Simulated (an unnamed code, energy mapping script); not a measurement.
# Spin model of VSe2 monolayer from collinear orders

Aim: the exchange couplings of VSe2 monolayer from the energies of a few collinear orders, and the ordering temperature that they give.

Program: the unnamed code. Level of theory: r²SCAN with U = 2.08 eV on V d, ortho-atomic projectors; plane waves, U on orthogonalised atomic orbitals unless named otherwise, collinear spin, no spin–orbit coupling. Results are calculated unless marked as measured.

### 1. The structure

The cell holds 3 atoms: 1 V and 2 Se. Its edges and angles: a = 3.355 Å, b = 3.355 Å, c = 18.067 Å, α = 90.0°, β = 90.0°, γ = 120.0°. It derives from VSe2. one layer cut from the bulk crystal, unrelaxed, 15 A of vacuum. Vacuum lies along c.

Structure file:

```cif
data_structure
_symmetry_space_group_name_H-M 'P 1'
_symmetry_Int_Tables_number 1
_cell_length_a 3.3550
_cell_length_b 3.3550
_cell_length_c 18.0670
_cell_angle_alpha 90.000
_cell_angle_beta 90.000
_cell_angle_gamma 120.000
_cell_volume 176.12
loop_
_atom_site_label
_atom_site_type_symbol
_atom_site_fract_x
_atom_site_fract_y
_atom_site_fract_z
_atom_site_occupancy
V1 V 0.00000 0.00000 0.50000 1
Se2 Se 0.66667 0.33333 0.58488 1
Se3 Se 0.33333 0.66667 0.41512 1
```

The U corrects the self-interaction that lets semilocal functionals spread d and f electrons too far. Its value here is typed, not computed.

### 2. A first run with parallel moments

One run in the crystal's own cell, under PBEsol with U = 3.52 eV on V d, ortho-atomic projectors, shows which elements keep a moment. Transition or f elements with 0.3 μB or more enter the spin model; moments induced on other atoms do not.

Contents of input.yaml:

```yaml
crystal:
  lattice:
    - [3.354999867, 0.0, 0.0]
    - [-1.677499934, 2.905515115, 0.0]
    - [0.0, 0.0, 18.067]
  atoms:
    - { symbol: V, position: [0.0, 0.0, 0.5], spin: 2.0 }
    - { symbol: Se, position: [0.666666667, 0.333333333, 0.584879] }
    - { symbol: Se, position: [0.333333333, 0.666666667, 0.415121] }
magnetization:
  spin_polarized: true
kpoints:
  mp_grid: { grid: [9, 9, 1] }
hamiltonian:
  xc: pbesol
  hubbard:
    sites: [{ species: V, l: d, u_eff: 3.52 }]
    projectors: ortho-atomic
scf:
  occupations: { method: fermi_dirac, width: 0.05 }
output:
  eigenvalues: true
```

Started as:

```
dft run input.yaml --threads 4 --pin off --max-ram 8192MiB --backend cpu --events-out ev --progress --plain --runs-dir out
```

Numbers of over 12 decimals in the logs are rounded to 6 here.

Output:

```text
Engine: dft, aarch64-unknown-linux-gnu
Pseudopotentials: kind: paw
Pseudopotential: V, paw, valence charge 13, recommended cutoff 420 eV (normal), V.paw
Pseudopotential: Se, paw, valence charge 16, recommended cutoff 420 eV (normal), Se.paw
Functional definition: PBEsol
  exchange = pbesol_x
  correlation = pbesol_c
Crystal: 3 atoms, lattice volume = 176.117 Å³
Basis set: ecut = 420 eV, 3493 PW (Γ)
Bands: 29, of which v1, the nominal top of the filled ones, is band 23 counted from 1 (22 counted from 0)
Symmetry: 12 space group operations
Space group: P-3m1 (ITA 164), of the structure as read, at distance tolerance 5.6e-5 Å
Magnetic group: BNS 164.85 (UNI 1315), of the structure as read, at distance tolerance 5.6e-5 Å
k-points: 12 of 81
Non-local potential: V, projectors of the file, l = 0: 3, l = 1: 2, l = 2: 3, l = 3: 1
Non-local potential: Se, projectors of the file, l = 0: 2, l = 1: 2, l = 2: 3, l = 3: 1
PAW form: soft (Blöchl's): semilocal exchange-correlation on the pseudo side does not see the compensation charge
PAW frozen core: V, regenerated for the run's functional, and the local potential with it (the file was generated under x = pbe(κ = 0.804, μ = 0.219515), c = pbe(β = 0.066725))
PAW frozen core: Se, regenerated for the run's functional, and the local potential with it (the file was generated under x = pbe(κ = 0.804, μ = 0.219515), c = pbe(β = 0.066725))
PAW one-centre angular grid: V, 590 points (default); XC on 64 Gauss nodes
PAW one-centre angular grid: Se, 590 points (default); XC on 64 Gauss nodes
Initial density: superposition of atomic densities (neutral atoms: chi_scale 0, normalization atom)
Starting moments: Σ|m| = 2 μB on 1 of 3 sites
Initial wavefunctions: pseudopotential atomic-orbital guess
Functional: x = pbesol(κ = 0.804, μ = 0.123457), c = pbesol(β = 0.046)
iter 1 solved again at ethr=2.99e-3 eV; its pass at ethr=3.10e-3 eV (dr2=1.34e0 eV) is discarded
SCF iter   1: F=—  HF=-13732.117424 eV  |F-HF|=—  |Δ(HF+E_count)|=         —  Δρ=2.14e-2 (↑2.14e-2 ↓1.35e-2)  dr2=1.38e0  dr2_m=2.86e-1  M=1.193 μB ∫|m|=2.196 μB  β_m=0.30  ethr=2.99e-3  ⟨swp⟩=1.0  Hψ=4334  notcnv=0
preconditioner: auto → none  [metal: Δε(μ)=0.026 eV  Ē_g=9.013 eV  σ=0.050 eV  W_gap=0.13  n_scr=18 (ndim 8)  ℏωp=11.5 eV  f_vac=0.634  D(μ)=1.15/eV (n_scr^D=6)  sad-step TF]
SCF iter   2: F=—  HF=-13732.145320 eV  |F-HF|=—  |Δ(HF+E_count)|=   2.79e-2  Δρ=1.12e-2 (↑9.01e-3 ↓1.12e-2)  dr2=1.18e0  dr2_m=9.39e-2  M=1.207 μB ∫|m|=2.405 μB  β_m=0.30  ethr=2.99e-3  ⟨swp⟩=2.2  Hψ=892  notcnv=0
[...]
Symmetry: 4 space group operations
k-points: 25 of 81
[...]
spin=Collinear: Resta preconditioning applied to the charge; magnetization (m = ρ↑ − ρ↓) channel mixes plain (no charge-response kernel on spin).
[...]
SCF 3 converged in 6 iterations: F = -13732.311979 eV  dr2 = 1.30e-8
[...]
spin=Collinear: Resta preconditioning applied to the charge; magnetization (m = ρ↑ − ρ↓) channel mixes plain (no charge-response kernel on spin).
[...]
SCF 4 converged in 2 iterations: F = -13732.311979 eV  dr2 = 8.09e-9
[...]
spin=Collinear: Resta preconditioning applied to the charge; magnetization (m = ρ↑ − ρ↓) channel mixes plain (no charge-response kernel on spin).
[...]
an SCF along what the orbitals of the run's state read of its open shells (or to have them read: on a GPU, or by another smearing), with 8 of the crystal's symmetry operations given up (25 k-points in place of 12), reached no lower state that the run goes on to. This is no proof of a minimum
SCF converged after 2 iterations
Stability not told: the lowest value that the SCF's own minimisation read on its close, 1.2e-1 (residual 1.8e-3), is positive but too near zero to vouch for directions that it does not look along: no lower mode is shown, and none is ruled out
Magnetization: 1.2144 μB (23.1072 up, 21.8928 down)
Absolute magnetization: 2.2662 μB (∫|ρ↑−ρ↓|, with the PAW one-centre terms)
Spin contamination: 0.2972 ħ² per cell (⟨S²⟩ above its minimum at these occupations)
Per-site moments (μB) at R_I (Å): [(1.506365, 1.019105), (-0.183885, 1.019105), (-0.183885, 1.019105)]
Free energy (F): -13732.311979 eV
Harris-Foulkes:  -13732.311979 eV  (|F-HF|=3.59e-9)
Internal energy: -13732.305054 eV  (E = F + TS)
E sigma→0 (E₀):  -13732.308516 eV
Entropy (-TS):   -0.006925 eV (-2.308 meV/atom)
Fermi energy:    -0.131748 eV
--- Per-component energies (eV) ---
  E_band       = -1389.877493
  E_kinetic    = 574.637806
  E_local      = -36213.348190  (includes V_loc(G=0)·N_el)
  E_nonlocal   = -1228.424887
  E_hartree    = 17800.593780
  E_xc         = -336.751365
  E_vxc        = -361.712775  (∫ρ·V_xc dr)
  E_hubbard    = 2.857648  (on-site DFT+U / exact-exchange correction)
  E_vhub       = -0.879589  (the Hubbard potential's part of the band-sum identity)
  E_paw        = -4822.197730  (= ΣΔE_a)
  E_vpaw       = 238.656158  (= ΣTr[D̂ρ^β])
  E_aug_tail   = -0.000850  (compensation charges beyond the density's cutoff)
  E_ewald      = 10488.162154
  E_core_change = 2.166580  (= ΣΔE_core)
  E_smearing   = -0.006925  (= −TS)
  E_closure    = 0.000000  (closes the sum)
  Σ components = -13732.311979   (vs F -13732.311979, Δ=0.00e0)
--- Band table (eV; the first three rows and the last of 50) ---
  k-point 0 ↑: bands = [... 19 lower, -1.8508, -1.5792, -1.5732, 0.5949, 1.1376, 1.1420, 3.5058, 3.6960, ... 2 higher]
  k-point 1 ↑: bands = [... 19 lower, -2.0695, -1.8356, -1.1035, 0.0154, 1.0465, 1.1022, 2.8479, 3.3907, ... 2 higher]
  k-point 2 ↑: bands = [... 19 lower, -2.3856, -2.2063, -1.0739, -0.7737, 0.7813, 1.1839, 2.1935, 3.1400, ... 2 higher]
  k-point 24 ↓: bands = [... 19 lower, -2.3087, -2.0016, -1.7334, 1.7302, 3.0582, 3.3641, 3.8158, 4.0821, ... 2 higher]
Occupation matrices written to <dir>
```

Wall time 49 s (4 threads of Arm Neoverse V2, shared host); peak memory 0.95 GiB; 3 min of CPU time.

Reading the cycles: dr2 is the Hartree energy of the density residual (eV), the measure of convergence; HF is the Harris–Foulkes estimate of the energy, which meets the free energy F at convergence.

Spin moment in the sphere by atom:

```csv
atom,spin moment in the sphere (μB)
V1,1.51
Se2,-0.18
Se3,-0.18
```

The run ends ferromagnetic; V carries the moments.

### 3. One set of occupation matrices for all orders

A corrected shell can settle in several orbital fillings. One parallel run, with an occupation width a fifth wider than the orders use, therefore is to supply the occupation matrices. All orders start from them.

input.yaml, the sections that differ from step 2:

```yaml
kpoints:
  mp_grid: { grid: [12, 12, 1] }
hamiltonian:
  xc: r2scan
  hubbard:
    sites: [{ species: V, l: d, u_eff: 2.08 }]
    projectors: ortho-atomic
scf:
  occupations: { method: fermi_dirac, width: 0.048 }
# crystal, magnetization, output: as in step 2
```

Output:

```text
[...]
Crystal: 3 atoms, lattice volume = 176.117 Å³
Basis set: ecut = 500 eV, 4433 PW (Γ), exchange–correlation on 100×100×540 points (64 copies of the dense FFT grid, shifted against one another)
Bands: 29, of which v1, the nominal top of the filled ones, is band 23 counted from 1 (22 counted from 0)
Symmetry: 12 space group operations
[...]
k-points: 19 of 144
[...]
Starting moments: Σ|m| = 2 μB on 1 of 3 sites
[...]
SCF iter   1: F=—  HF=-13873.381598 eV  |F-HF|=—  |Δ(HF+E_count)|=         —  Δρ=2.49e-2 (↑2.49e-2 ↓1.40e-2)  dr2=1.50e0  dr2_τ=3.06e-2  dr2_m=3.55e-1  M=1.109 μB ∫|m|=2.047 μB  β_m=0.30  ethr=3.10e-3  ⟨swp⟩=9.3  Hψ=5521  notcnv=0
[...]
SCF iter  23: F=-13873.689927 eV  HF=-13873.689927 eV  |F-HF|=5.48e-9  |Δ(HF+E_count)|=   3.84e-8  Δρ=1.51e-6 (↑1.51e-6 ↓1.09e-6)  dr2=3.46e-9  dr2_τ=9.90e-11  dr2_m=1.04e-9  M=1.131 μB ∫|m|=2.355 μB  ethr=3.93e-11  ⟨swp⟩=4.2  Hψ=3475  notcnv=0
SCF 1 converged in 23 iterations: F = -13873.689927 eV  dr2 = 3.46e-9
[...]
point 1 (+, 4.0e-4 eV away): F - F(close) = -7.247e-5 eV
  point 2 (+, 1.6e-3 eV away): F - F(close) = -2.773e-4 eV
  point 3 (+, 6.4e-3 eV away): F - F(close) = -1.007e-3 eV
  point 4 (+, 2.6e-2 eV away): F - F(close) = -3.255e-3 eV
  point 5 (+, 1.0e-1 eV away): F - F(close) = -7.758e-3 eV
  point 6 (+, 4.1e-1 eV away): F - F(close) = -2.781e-3 eV
  point 7 (-, 6.4e-3 eV away): F - F(close) = -1.446e-3 eV
  point 8 (-, 2.6e-2 eV away): F - F(close) = -6.673e-3 eV
  point 9 (-, 1.0e-1 eV away): F - F(close) = -3.468e-2 eV
  point 10 (-, 4.1e-1 eV away): F - F(close) = -9.199e-2 eV
  point 11 (-, 1.6e0 eV away): F - F(close) = -1.078e-1 eV
  point 12 (-, 6.6e0 eV away): F - F(close) = +1.835e-1 eV
[...]
SCF 2 converged in 10 iterations: F = -13873.817207 eV  dr2 = 9.18e-9
[...]
Symmetry: 4 space group operations
k-points: 43 of 144
[...]
SCF 3 converged in 7 iterations: F = -13873.835213 eV  dr2 = 1.13e-9
[...]
SCF 4 converged in 2 iterations: F = -13873.835213 eV  dr2 = 4.20e-10
Symmetry: 2 space group operations
k-points: 74 of 144
[...]
SCF converged after 2 iterations
Magnetization: 1.2363 μB (23.1182 up, 21.8818 down)
Absolute magnetization: 2.1769 μB (∫|ρ↑−ρ↓|, with the PAW one-centre terms)
[...]
Per-site moments (μB) at R_I (Å): [(1.484723, 1.019105), (-0.165486, 1.019105), (-0.165486, 1.019105)]
Free energy (F): -13873.835213 eV
[...]
Internal energy: -13873.828141 eV  (E = F + TS)
E sigma→0 (E₀):  -13873.831677 eV
Entropy (-TS):   -0.007072 eV (-2.357 meV/atom)
Fermi energy:    -0.151986 eV
[...]
--- Band table (eV; the first three rows and the last of 86) ---
  k-point 0 ↑: bands = [... 19 lower, -2.0296, -1.8200, -1.4770, 0.3448, 1.0090, 1.0207, 3.5013, 3.8397, ... 2 higher]
  k-point 1 ↑: bands = [... 19 lower, -2.1602, -1.6373, -1.4553, 0.0476, 0.9151, 1.0052, 3.1988, 3.5558, ... 2 higher]
  k-point 2 ↑: bands = [... 19 lower, -2.4767, -2.0875, -1.1886, -0.5697, 0.8215, 0.9908, 2.5318, 3.2909, ... 2 higher]
  k-point 42 ↓: bands = [... 19 lower, -2.3292, -2.3175, -1.2017, 1.1969, 2.8898, 3.3756, 4.2199, 4.2276, ... 2 higher]
Occupation matrices written to <dir>
```

The job ended after 4.3 min (4 threads; peak memory 2.5 GiB).

Read from the output:

```yaml
final_state: ferromagnetic
electrons_in_the_corrected_shells: 3.716 e
largest_moment: 1.485 μB
```

### 4. Order 1: parallel, cell A of 6 atoms

Each cell gets its own parallel run on the same mesh, so that most of the mesh error cancels in the differences.

Contents of input.yaml:

```yaml
crystal:
  lattice:
    - [3.354999867, 0.0, 0.0]
    - [-3.354999868, 5.81103023, 0.0]
    - [0.0, 0.0, 18.067]
  atoms:
    - { symbol: V, position: [0.0, 0.0, 0.5], spin: 2.0 }
    - { symbol: V, position: [0.0, 0.5, 0.5], spin: 2.0 }
    - { symbol: Se, position: [0.666666667, 0.166666666, 0.584879] }
    - { symbol: Se, position: [0.666666667, 0.666666667, 0.584879] }
    - { symbol: Se, position: [0.333333333, 0.333333334, 0.415121] }
    - { symbol: Se, position: [0.333333333, 0.833333333, 0.415121] }
magnetization:
  spin_polarized: true
kpoints:
  mp_grid: { grid: [12, 6, 1] }
hamiltonian:
  xc: r2scan
  hubbard:
    sites:
      - { species: V, l: d, u_eff: 2.08 }
      - { site: 0, l: d, u_eff: 2.08, starting_ns: [{ spin: up, occupation_matrix: v1_major }, { spin: down, occupation_matrix: v1_minor }] }
      - { site: 1, l: d, u_eff: 2.08, starting_ns: [{ spin: up, occupation_matrix: v1_major }, { spin: down, occupation_matrix: v1_minor }] }
    projectors: ortho-atomic
    occupation_matrices:
      v1_major:
        matrix:
          - [0.244, 0.003, 0.002, 0.021, 0.037]
          - [0.003, 0.648, 0.013, 0.039, 0.186]
          - [0.002, 0.013, 0.633, 0.141, 0.039]
          - [0.021, 0.039, 0.141, 0.519, 0.152]
          - [0.037, 0.186, 0.039, 0.152, 0.695]
      v1_minor:
        matrix:
          - [0.102, -0.001, 0.0, -0.001, -0.001]
          - [-0.001, 0.27, 0.002, -0.002, -0.115]
          - [0.0, 0.002, 0.268, -0.112, -0.002]
          - [-0.001, -0.002, -0.112, 0.172, -0.006]
          - [-0.001, -0.115, -0.002, -0.006, 0.165]
scf:
  occupations: { method: fermi_dirac, width: 0.04 }
output:
  eigenvalues: true
  write_density: true
  write_potential: true
  elf: true
  volumetric_format: npy
```

Output:

```text
Warning: crystal.symmetry: narrowed to the stabiliser of the occupation matrices — unitary ops 8 → 4; lowered by the specified shells (site 0, l: d), (site 1, l: d); largest admitted image defect 2.2e-16, smallest excluded 3.0e-1 — at a splitting's scale: the group the occupation matrices' own texture admits
[...]
Crystal: 6 atoms, lattice volume = 352.234 Å³
Basis set: ecut = 500 eV, 8909 PW (Γ), exchange–correlation on 100×200×540 points (64 copies of the dense FFT grid, shifted against one another)
Bands: 57, of which v1, the nominal top of the filled ones, is band 45 counted from 1 (44 counted from 0)
Symmetry: 4 space group operations
k-points: 38 of 72
[...]
Starting moments: Σ|m| = 4 μB on 2 of 6 sites
[...]
SCF iter  21: F=-27747.668243 eV  HF=-27747.668243 eV  |F-HF|=3.68e-8  |Δ(HF+E_count)|=   2.09e-7  Δρ=1.70e-6 (↑1.70e-6 ↓1.06e-6)  dr2=6.65e-9  dr2_τ=1.80e-10  dr2_m=5.28e-10  M=2.469 μB ∫|m|=4.399 μB  ethr=1.78e-11  ⟨swp⟩=5.0  Hψ=13807  notcnv=0
SCF 1 converged in 21 iterations: F = -27747.668243 eV  dr2 = 6.65e-9
[...]
WARN: The output density's exchange-correlation potential varies sharply where the density is thin. Do not read a vacuum level from v_tot or v_xc, or from such a field of the output density. On a cell that repeats whose density bears no net charge and no dipole along the vacuum's axis use v_es (v_loc + v_h of the components); under efield.dipole_correction with no amplitude use v_es + v_field, which holds any externa [...]
this state was not tested for a lower state beside it, because the mixer in use, unlike msr1, does not test its closes by its own steps (another_mixer; see scf.mixing.algorithm and scf.lower_state_search)
SCF converged after 21 iterations
Magnetization: 2.4693 μB (46.2347 up, 43.7653 down)
Absolute magnetization: 4.3536 μB (∫|ρ↑−ρ↓|, with the PAW one-centre terms)
[...]
Per-site moments (μB) at R_I (Å): [(1.484017, 1.019105), (1.484017, 1.019105), (-0.165735, 1.019105), (-0.165735, 1.019105), (-0.165735, 1.019105), (-0.165735, 1.019105)]
Free energy (F): -27747.668243 eV
[...]
Internal energy: -27747.658184 eV  (E = F + TS)
E sigma→0 (E₀):  -27747.663214 eV
Entropy (-TS):   -0.010059 eV (-1.676 meV/atom)
Fermi energy:    -0.151179 eV
[...]
--- Specified on-site occupations, and those of the state reported ---
  electrons in the specified blocks: 7.4320 specified, 7.4326 found
  site 1 (l=d) ↑: largest change of an orbital's occupation 0.0018; electrons 2.7390 specified, 2.7388 found; spectral distance 0.0017
[...]
site 1 (l=d) ↓: largest change of an orbital's occupation 0.0011; electrons 0.9770 specified, 0.9775 found; spectral distance 0.0006
[...]
--- Band table (eV; the first three rows and the last of 76) ---
  k-point 0 ↑: bands = [... 41 lower, -1.8196, -1.5816, -1.4732, -0.9781, -0.6762, 0.3446, 1.0097, 1.0214, ... 8 higher]
  k-point 1 ↑: bands = [... 41 lower, -1.6419, -1.6339, -1.4548, -1.1931, -0.3372, 0.0481, 0.9152, 1.0060, ... 8 higher]
  k-point 2 ↑: bands = [... 41 lower, -1.9797, -1.7461, -1.2089, -1.1881, -0.5680, 0.1215, 0.8212, 0.9915, ... 8 higher]
  k-point 37 ↓: bands = [... 41 lower, -2.8906, -2.1154, -2.1154, 2.2361, 2.2361, 2.7217, 2.7217, 2.9832, ... 8 higher]
Occupation matrices written to <dir>
```

The job ended after 1.7 min (4 threads; peak memory 3.2 GiB).

Spin moment in the sphere by atom:

```csv
atom,spin moment in the sphere (μB)
V1,1.48
V2,1.48
Se3,-0.17
Se4,-0.17
Se5,-0.17
Se6,-0.17
```

The run ends ferromagnetic.

Spin density in the cb plane at fractional x = 0.000, with atoms of V within 0.2 Å of it.

Ten even steps from '0' (0.0 e/Å³) to '9' (1.6 e/Å³), each cell a mean:
```
00000000000000000000157200000000000000000000
00000000000000000000022100000000000000000000
00000000000000000000000000000000000000000000
00000000000000000000000000000000000000000000
00000000000000000000000000000000000000000000
00000000000000000000011000000000000000000000
00000000000000000000134200000000000000000000
00000000000000000000169200000000000000000000
00000000000000000000157200000000000000000000
00000000000000000000022100000000000000000000
00000000000000000000000000000000000000000000
00000000000000000000000000000000000000000000
00000000000000000000000000000000000000000000
00000000000000000000011000000000000000000000
00000000000000000000134200000000000000000000
00000000000000000000169200000000000000000000
```
Columns run along c (18.1 Å), rows up along b (6.7 Å). Atoms in or near the plane, at fractional coordinates: V at (0.50, 0.00), V at (0.50, 0.50).

ELF in the cb plane at fractional x = 0.000, with atoms of V within 0.2 Å of it. It is the smooth field of the valence electrons, not physical close to the nuclei.

Ten even steps from '0' (0.00) to '9' (0.75), each cell a mean:
```
00000000000000000121499712210000000000000000
00000000000000013565356446642100000000000000
00000000000000258998621479987410000000000000
00000000000001489999742689999620000000000000
00000000000001379999732589998520000000000000
00000000000000136787422368875200000000000000
00000000000000001343389624421000000000000000
00000000000000000110499811100000000000000000
00000000000000000121499712210000000000000000
00000000000000013565356446642100000000000000
00000000000000258998621479987410000000000000
00000000000001489999742689999620000000000000
00000000000001379999732589998520000000000000
00000000000000136787422368875200000000000000
00000000000000001343389624421000000000000000
00000000000000000110499811100000000000000000
```
Columns run along c (18.1 Å), rows up along b (6.7 Å). Atoms in or near the plane, at fractional coordinates: V at (0.50, 0.00), V at (0.50, 0.50).

(Continued in part 2 of 3.)

[Logs and program files are shortened in this print: banners, set-up blocks, solver, clock and traceback lines can be left out without a mark of their own.]

[Logs are printed without paths, hosts, clocks, repeated set-up lines and the standing remarks that a program may print on its own settings, such as how far it seeks lower states.]

[Hosts, paths, dates, database ids (printed as entryN), source tags and the programs' standing remarks are cut or masked in the printed files.]

[Where a cell is said to come from a database of computed structures, the database is the Materials Project.]
